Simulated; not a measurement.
# Ionisation potential and electron affinity of ZrS2 (2H monolayer)

Aim: where the band edges of ZrS2 (2H monolayer) lie below the vacuum, level by level.

Main program and level: unnamed code; density functionals and G0W0, plane waves, PAW, Coulomb interaction cut off across the vacuum.

## 1. The structure

The cell holds 3 atoms: 1 Zr and 2 S. Its edges and angles: a = 3.525 Å, b = 3.525 Å, c = 29.500 Å, α = 90.0°, β = 90.0°, γ = 120.0°. Vacuum lies along c.

The structure was relaxed with PBEsol. The runs that relaxed it are not among those shown. The Coulomb interaction is cut off across the vacuum.

## 2. PBEsol, 6×6×1 mesh

The cheap functional maps the bands first; the places of the edges decide which points the dearer methods must see.

This step: DFT, PBEsol, plane waves, PAW; PAW set soft_1.

input.yaml

```yaml
crystal:
  lattice:
    - [3.5252198876, 0.0, 0.0]
    - [-1.7626099438, 3.0529299766, 0.0]
    - [0.0, 0.0, 29.5]
  atoms:
    - { symbol: Zr, position: [0.3333333333, 0.6666666667, 0.5] }
    - { symbol: S, position: [0.6666666667, 0.3333333333, 0.5531178447] }
    - { symbol: S, position: [0.6666666667, 0.3333333333, 0.4468821553] }
  periodic: [true, true, false]
kpoints:
  mp_grid: { grid: [6, 6, 1] }
  band_path:
    path:
      - [0, 0, 0]
      - [0.5, 0, 0]
      - [0.3333333333333, 0.3333333333333, 0]
      - [0, 0, 0]
    npoints: 10
hamiltonian:
  xc: pbesol
  pseudopotentials: { kind: paw, paw: { folder: soft_1 }, xc_functional: pbe }
scf:
  occupations: { method: fermi_dirac, width: 0.02 }
  n_extra_bands: 5
output:
  eigenvalues: true
  forces: true
  stress: true
  write_density: true
  write_potential: true
  elf: true
  volumetric_format: npy
```

Run with:

```
dft run input.yaml --threads 4 --pin off --max-ram 17510MiB --backend cpu --events-out ev --progress --plain --runs-dir out
```

Numbers of over 12 decimals in the logs are rounded to 6 here.

Log:

```text
scf.n_extra_bands = 5 over 12 filled bands (N_el = 24.0): the run solves 17 bands
Engine: dft, aarch64-unknown-linux-gnu
Pseudopotentials: kind: paw
Pseudopotential: Zr, paw, valence charge 12, recommended cutoff 420 eV (normal), soft_1/Zr.paw
Pseudopotential: S, paw, valence charge 6, recommended cutoff 420 eV (normal), soft_1/S.paw
Functional definition: PBEsol
  exchange = pbesol_x
  correlation = pbesol_c
Crystal: 3 atoms, lattice volume = 317.486 Å³
Basis set: ecut = 420 eV, 6153 PW (Γ), exchange–correlation on 48×48×400 points (8 copies of the dense FFT grid, shifted against one another)
Bands: 17, of which v1, the nominal top of the filled ones, is band 12 counted from 1 (11 counted from 0)
Symmetry: 12 space group operations
Space group: P-6m2 (ITA 187), of the structure as read, at distance tolerance 6.8e-5 Å
k-points: 7 of 36 (time reversal used)
Non-local potential: Zr, projectors of the file, l = 0: 3, l = 1: 2, l = 2: 2, l = 3: 1
Non-local potential: S, projectors of the file, l = 0: 2, l = 1: 2, l = 2: 1
PAW form: soft (Blöchl's): semilocal exchange-correlation on the pseudo side does not see the compensation charge
PAW frozen core: Zr, regenerated for the run's functional, and the local potential with it (the file was generated under x = pbe(κ = 0.804, μ = 0.219515), c = pbe(β = 0.066725))
PAW frozen core: S, regenerated for the run's functional, and the local potential with it (the file was generated under x = pbe(κ = 0.804, μ = 0.219515), c = pbe(β = 0.066725))
PAW one-centre angular grid: Zr, 590 points (default); XC on 64 Gauss nodes
PAW one-centre angular grid: S, 110 points (default); XC on 64 Gauss nodes
Initial density: superposition of atomic densities (neutral atoms: chi_scale 0, normalization atom)
Initial wavefunctions: pseudopotential atomic-orbital guess
Functional: x = pbesol(κ = 0.804, μ = 0.123457), c = pbesol(β = 0.046)
SCF iter   1: F=—  HF=-5903.359082 eV  |F-HF|=—  |Δ(HF+E_count)|=         —  Δρ=2.22e-2  dr2=2.49e0  ethr=3.10e-3  ⟨swp⟩=18.3  Hψ=1344  notcnv=0
preconditioner: auto → none  [insulator: Δε(μ)=1.579 eV  Ē_g=8.790 eV  σ=0.020 eV  W_gap=1.00  n_scr=16 (ndim 8)  ℏωp=8.3 eV  f_vac=0.753  D(μ)=0.00/eV (n_scr^D=0)  ε∞_Penn≈1.9]
SCF iter   2: F=—  HF=-5902.767820 eV  |F-HF|=—  |Δ(HF+E_count)|=   5.91e-1  Δρ=1.30e-2  dr2=1.05e0  ethr=3.10e-3  ⟨swp⟩=5.0  Hψ=414  notcnv=0  defer=7
SCF iter   3: F=—  HF=-5902.680376 eV  |F-HF|=—  |Δ(HF+E_count)|=   8.74e-2  Δρ=7.49e-3  dr2=5.38e-1  ethr=3.10e-3  ⟨swp⟩=4.9  Hψ=292  notcnv=0  defer=8
SCF iter   4: F=—  HF=-5902.597964 eV  |F-HF|=—  |Δ(HF+E_count)|=   8.24e-2  Δρ=3.84e-3  dr2=8.88e-2  ethr=2.24e-3  ⟨swp⟩=1.9  Hψ=188  notcnv=0  defer=7
SCF iter   5: F=—  HF=-5902.587713 eV  |F-HF|=—  |Δ(HF+E_count)|=   1.03e-2  Δρ=7.83e-4  dr2=1.65e-3  ethr=3.70e-4  ⟨swp⟩=3.4  Hψ=219  notcnv=0  defer=7
SCF iter   6: F=—  HF=-5902.588310 eV  |F-HF|=—  |Δ(HF+E_count)|=   5.97e-4  Δρ=2.70e-4  dr2=3.32e-4  ethr=6.87e-6  ⟨swp⟩=3.1  Hψ=270  notcnv=0  defer=7
SCF iter   7: F=—  HF=-5902.588273 eV  |F-HF|=—  |Δ(HF+E_count)|=   3.67e-5  Δρ=6.26e-5  dr2=1.93e-5  ethr=1.38e-6  ⟨swp⟩=3.1  Hψ=228  notcnv=0  defer=7
SCF iter   8: F=—  HF=-5902.588211 eV  |F-HF|=—  |Δ(HF+E_count)|=   6.21e-5  Δρ=2.94e-5  dr2=3.02e-6  ethr=8.04e-8  ⟨swp⟩=3.4  Hψ=235  notcnv=0  defer=7
SCF iter   9: F=-5902.588210 eV  HF=-5902.588210 eV  |F-HF|=3.26e-8  |Δ(HF+E_count)|=   7.74e-7  Δρ=2.12e-6  dr2=3.82e-8  ethr=4.17e-10  ⟨swp⟩=26.1  Hψ=1591  notcnv=0
SCF 1 converged in 9 iterations: F = -5902.588210 eV  dr2 = 3.82e-8
[...]
NSCF: frozen V_eff on 31 k-points
SCF converged after 9 iterations
Free energy (F): -5902.588210 eV
Harris-Foulkes:  -5902.588210 eV  (|F-HF|=3.26e-8)
Internal energy: -5902.588210 eV  (E = F + TS)
E sigma→0 (E₀):  -5902.588210 eV
Fermi energy:    -6.403641 eV
--- Per-component energies (eV) ---
  E_band       = -487.479606
  E_kinetic    = 527.469415
  E_local      = -29782.331533  (includes V_loc(G=0)·N_el)
  E_nonlocal   = 144.335014
  E_hartree    = 14542.675102
  E_xc         = -330.061149
  E_vxc        = -347.927764  (∫ρ·V_xc dr)
  E_paw        = -4094.057716  (= ΣΔE_a)
  E_vpaw       = -114.395343  (= ΣTr[D̂ρ^β])
  E_aug_tail   = -0.000024  (compensation charges beyond the density's cutoff)
  E_ewald      = 13089.093061
  E_core_change = 0.289620  (= ΣΔE_core)
  E_smearing   = -0.000000  (= −TS)
  E_closure    = -0.000000  (closes the sum)
  Σ components = -5902.588210   (vs F -5902.588210, Δ=0.00e0)
--- Forces (eV/Å), atoms counted from 1 ---
  atom   1  Zr     0.00000000    -0.00000000    -0.00000000
  atom   2  S      0.00000000    -0.00000000     0.00014138
  atom   3  S      0.00000000    -0.00000000    -0.00014138
  max |Σ_I F_I| component: 3.70e-16 eV/Å
--- 2D stress c σ (N/m, compression-positive) ---
        0.003861       0.000000       0.000000
        0.000000       0.003861       0.000000
        0.000000       0.000000       0.000000
  P = ½ c Tr σ = 0.0039 N/m
--- Band table (eV; the first three rows and the last of 7) ---
  k-point 0: bands = [... 8 lower, -8.4082, -7.4146, -7.4146, -7.1995, -4.4537, -2.9821, -2.9821, -2.8580, ... 1 higher]
  k-point 1: bands = [... 8 lower, -8.3220, -8.1440, -7.8371, -6.9197, -5.0503, -2.9915, -2.9554, -2.9139, ... 1 higher]
  k-point 2: bands = [... 8 lower, -9.3451, -8.4690, -7.6411, -7.1454, -5.9147, -2.9254, -2.5734, -2.2459, ... 1 higher]
  k-point 6: bands = [... 8 lower, -9.4260, -9.2158, -8.3228, -7.4524, -5.2562, -3.7119, -1.6328, -1.5290, ... 1 higher]
```

Wall time 3.4 s (4 threads of Arm Neoverse V1, shared host); peak memory 0.51 GiB; 13 s of CPU time.

Reading the cycles: dr2 is the Hartree energy of the density residual (eV), the measure of convergence; HF is the Harris–Foulkes estimate of the energy, which meets the free energy F at convergence.

This step gave:

```
filled bands                    : 12
gap                             : 0.9009 eV
valence top at                  : k = (0.133, 0.133, 0.000)
conduction bottom at            : k = (0.400, 0.000, 0.000)
least direct gap                : 1.126 eV
cell height                     : 29.5 Å
thickness between outer atoms   : 3.134 Å
ionisation potential (top face) : 6.851 eV
electron affinity (top face)    : 5.950 eV
```

The gap is indirect, with the least direct gap 0.23 eV higher.

The planar mean of the electrostatic potential energy by height above the sheet's middle:

| height above the sheet's middle (Å) | planar mean of the electrostatic potential energy (eV) |
| --- | --- |
| -5 | -9.5e-4 |
| -4 | -0.0196 |
| -3 | -0.468 |
| -2 | -8.95 |
| -1 | -11.6 |
| 0 | -20.6 |
| 1 | -11.6 |
| 2 | -8.95 |
| 3 | -0.468 |
| 4 | -0.0196 |
| 5 | -9.5e-4 |

## 3. r2SCAN, 9×9×1 mesh

r2SCAN sits between gradient functionals and hybrids in what it does to gaps, at little more than semilocal cost.

This step: DFT, r2SCAN, plane waves, PAW; PAW set soft_1.

input.yaml

```yaml
crystal:
  lattice:
    - [3.5252198876, 0.0, 0.0]
    - [-1.7626099438, 3.0529299766, 0.0]
    - [0.0, 0.0, 29.5]
  atoms:
    - { symbol: Zr, position: [0.3333333333, 0.6666666667, 0.5] }
    - { symbol: S, position: [0.6666666667, 0.3333333333, 0.5531178447] }
    - { symbol: S, position: [0.6666666667, 0.3333333333, 0.4468821553] }
  periodic: [true, true, false]
kpoints:
  mp_grid: { grid: [9, 9, 1] }
  band_path:
    path:
      - [0.0, 0.0, 0.0]
      - [0.5, 0.0, 0.0]
      - [0.3333333333, 0.3333333333, 0.0]
      - [0.1333333333, 0.1333333333, 0.0]
      - [0.4, 0.0, 0.0]
      - [0.2, 0.2, 0.0]
    npoints: 1
hamiltonian:
  xc: r2scan
  pseudopotentials: { kind: paw, paw: { folder: soft_1 } }
scf:
  occupations: { method: fixed }
  n_extra_bands: 5
output:
  eigenvalues: true
  forces: true
  stress: true
```

Log:

```text
[...]
Crystal: 3 atoms, lattice volume = 317.486 Å³
Basis set: ecut = 500 eV, 8027 PW (Γ), exchange–correlation on 108×108×864 points (64 copies of the dense FFT grid, shifted against one another)
Bands: 17, of which v1, the nominal top of the filled ones, is band 12 counted from 1 (11 counted from 0)
Symmetry: 12 space group operations
[...]
k-points: 12 of 81 (time reversal used)
[...]
SCF iter   1: F=—  HF=-6011.892892 eV  |F-HF|=—  |Δ(HF+E_count)|=         —  Δρ=2.41e-2  dr2=3.04e0  dr2_τ=1.18e-1  ethr=3.10e-3  ⟨swp⟩=7.8  Hψ=1421  notcnv=0  defer=27
[...]
SCF iter  10: F=-6011.361175 eV  HF=-6011.361175 eV  |F-HF|=4.55e-9  |Δ(HF+E_count)|=   4.95e-8  Δρ=1.84e-6  dr2=1.09e-8  dr2_τ=8.26e-10  ethr=4.17e-10  ⟨swp⟩=22.5  Hψ=2133  notcnv=0
SCF 1 converged in 10 iterations: F = -6011.361175 eV  dr2 = 1.09e-8
[...]
NSCF: frozen V_eff on 6 k-points
SCF converged after 10 iterations
Free energy (F): -6011.361175 eV
[...]
Internal energy: -6011.361175 eV  (E = F + TS)
E sigma→0 (E₀):  -6011.361175 eV
Fermi energy:    -7.162939 eV
[...]
--- Forces (eV/Å), atoms counted from 1 ---
  atom   1  Zr    -0.00000000    -0.00000000    -0.00000000
  atom   2  S      0.00000000    -0.00000000     0.14854256
  atom   3  S      0.00000000    -0.00000000    -0.14854256
  max |Σ_I F_I| component: 3.89e-16 eV/Å
--- 2D stress c σ (N/m, compression-positive) ---
        2.155130       0.000000       0.000000
        0.000000       2.155130       0.000000
        0.000000       0.000000       0.000000
  P = ½ c Tr σ = 2.1551 N/m
--- Band table (eV; the first three rows and the last of 12) ---
  k-point 0: bands = [... 8 lower, -8.7579, -7.7832, -7.7832, -7.5094, -4.3438, -3.0045, -3.0045, -2.8222, ... 1 higher]
  k-point 1: bands = [... 8 lower, -8.6360, -8.3250, -7.9971, -7.2536, -4.6382, -3.0153, -2.8980, -2.8602, ... 1 higher]
  k-point 2: bands = [... 8 lower, -9.0599, -8.4481, -8.3318, -7.2888, -5.3442, -2.9892, -2.7258, -2.7033, ... 1 higher]
  k-point 11: bands = [... 8 lower, -9.7439, -9.5870, -8.6530, -7.7922, -5.2528, -3.5753, -1.5898, -1.4479, ... 1 higher]
```

The job ended after 7.8 s (4 threads; peak memory 1.1 GiB).

This step gave:

```
gap                             : 1.281 eV
valence top at                  : k = (0.111, 0.111, 0.000)
conduction bottom at            : k = (0.400, 0.000, 0.000)
least direct gap                : 1.487 eV
cell height                     : 29.5 Å
thickness between outer atoms   : 3.134 Å
ionisation potential (top face) : 7.163 eV
electron affinity (top face)    : 5.882 eV
```

The gap stands +0.38 eV against PBEsol.

## 4. HSE06, 6×6×1 mesh

The screened hybrid is the usual rung above semilocal functionals: a quarter of exact exchange, cut off beyond a few ångström.

This step: DFT, HSE06, plane waves, PAW; PAW set soft_1.

Edit input.yaml of step 3 so:

```diff
@@ -11,3 +11,3 @@
 kpoints:
-  mp_grid: { grid: [9, 9, 1] }
+  mp_grid: { grid: [6, 6, 1] }
   band_path:
@@ -22,3 +22,3 @@
 hamiltonian:
-  xc: r2scan
+  xc: hse06
   pseudopotentials: { kind: paw, paw: { folder: soft_1 } }
@@ -27,5 +27,4 @@
   n_extra_bands: 5
+  convergence: { dr2_threshold: 1.0e-10 }
 output:
   eigenvalues: true
-  forces: true
-  stress: true
```

Log:

```text
[...]
davidson cushion auto → on  (no smearing: the cushion is to keep the highest requested band from converging to the state above it; pin scf.eigensolver.cushion to override)
Crystal: 3 atoms, lattice volume = 317.486 Å³
Basis set: ecut = 420 eV, 6153 PW (Γ)
Bands: 17, of which v1, the nominal top of the filled ones, is band 12 counted from 1 (11 counted from 0)
Symmetry: 12 space group operations
[...]
k-points: 7 of 36 (time reversal used)
[...]
k-point 0: bands = [... 8 lower, -9.1892, -8.1334, -8.1334, -7.9172, -4.0516, -2.7242, -2.7242, -2.4581, ... 1 higher]
  k-point 1: bands = [... 8 lower, -9.1328, -8.9173, -8.6000, -7.6285, -4.7216, -2.6704, -2.5957, -2.4994, ... 1 higher]
  k-point 2: bands = [... 8 lower, -10.2697, -9.3121, -8.4047, -7.8766, -5.6879, -2.4969, -2.0575, -1.8893, ... 1 higher]
  k-point 6: bands = [... 8 lower, -10.3360, -10.1619, -9.1567, -8.2309, -5.0066, -3.2272, -1.2320, -1.0053, ... 1 higher]
  the weakly bound empty levels are not read free of the cell's end (exact_exchange)
[key lines of the parts left out:]
Free energy (F): -5995.690495 eV
Fermi energy:    -7.614102 eV
```

Run time: 59 s. Hardware: 4 threads; peak memory 3.8 GiB; 3.7 min of CPU time.

Numbers from this step:

* gap: 1.800 eV
* valence top at: k = (0.133, 0.133, 0.000)
* conduction bottom at: k = (0.400, 0.000, 0.000)
* least direct gap: 2.094 eV
* ionisation potential (top face): 7.562 eV
* electron affinity (top face): 5.762 eV

The gap stands +0.90 eV against PBEsol.

## 5. PBE0, 6×6×1 mesh

PBE0 keeps its quarter of exact exchange at all distances, which suits crystals with ε∞ near 4 best.

This step: DFT, PBE0, plane waves, PAW; PAW set soft_1.

Edit input.yaml of step 4 so:

```diff
@@ -22,3 +22,3 @@
 hamiltonian:
-  xc: hse06
+  xc: pbe0
   pseudopotentials: { kind: paw, paw: { folder: soft_1 } }
@@ -27,3 +27,2 @@
   n_extra_bands: 5
-  convergence: { dr2_threshold: 1.0e-10 }
 output:
```

Log:

```text
[...]
Crystal: 3 atoms, lattice volume = 317.486 Å³
Basis set: ecut = 420 eV, 6153 PW (Γ)
Bands: 17, of which v1, the nominal top of the filled ones, is band 12 counted from 1 (11 counted from 0)
Symmetry: 12 space group operations
[...]
k-points: 7 of 36 (time reversal used)
[...]
k-point 0: bands = [... 8 lower, -9.5881, -8.5039, -8.5039, -8.2999, -3.6857, -2.3741, -2.3741, -2.0822, ... 1 higher]
  k-point 1: bands = [... 8 lower, -9.5271, -9.3107, -8.9818, -8.0036, -4.3606, -2.3208, -2.2237, -2.1311, ... 1 higher]
  k-point 2: bands = [... 8 lower, -10.6807, -9.7092, -8.7826, -8.2615, -5.3467, -2.1281, -1.6845, -1.5284, ... 1 higher]
  k-point 6: bands = [... 8 lower, -10.7526, -10.5658, -9.5567, -8.6250, -4.6450, -2.8573, -0.8662, -0.6288, ... 1 higher]
  the weakly bound empty levels are not read free of the cell's end (exact_exchange)
[key lines of the parts left out:]
Free energy (F): -5995.792402 eV
Fermi energy:    -7.992220 eV
```

Elapsed: 59 s, on 4 threads; peak memory 3.8 GiB.

Numbers from this step:

```yaml
gap: 2.510 eV
valence_top_at: k = (0.133, 0.133, 0.000)
conduction_bottom_at: k = (0.400, 0.000, 0.000)
least_direct_gap: 2.822 eV
ionisation_potential_top_face: 7.936 eV
electron_affinity_top_face: 5.427 eV
```

The gap stands +1.61 eV against PBEsol.

(Part 1 of 2 ends here.)

[Paths, hosts, dates, memory and timing lines, banners, echoed tables and standing remarks are left out of the program output.]

[Logs are printed without paths, hosts, clocks, repeated set-up lines and the standing remarks that a program may print on its own settings, such as how far it seeks lower states.]

[Runs of the session that timed out or met a known fault of the program may be left out.]

[Cells called generated may have been cut or substituted from an entry of the Crystallography Open Database or the Materials Project.]

[Hosts, paths, dates, database ids (printed as entryN), source tags and the programs' standing remarks are cut or masked in the printed files.]
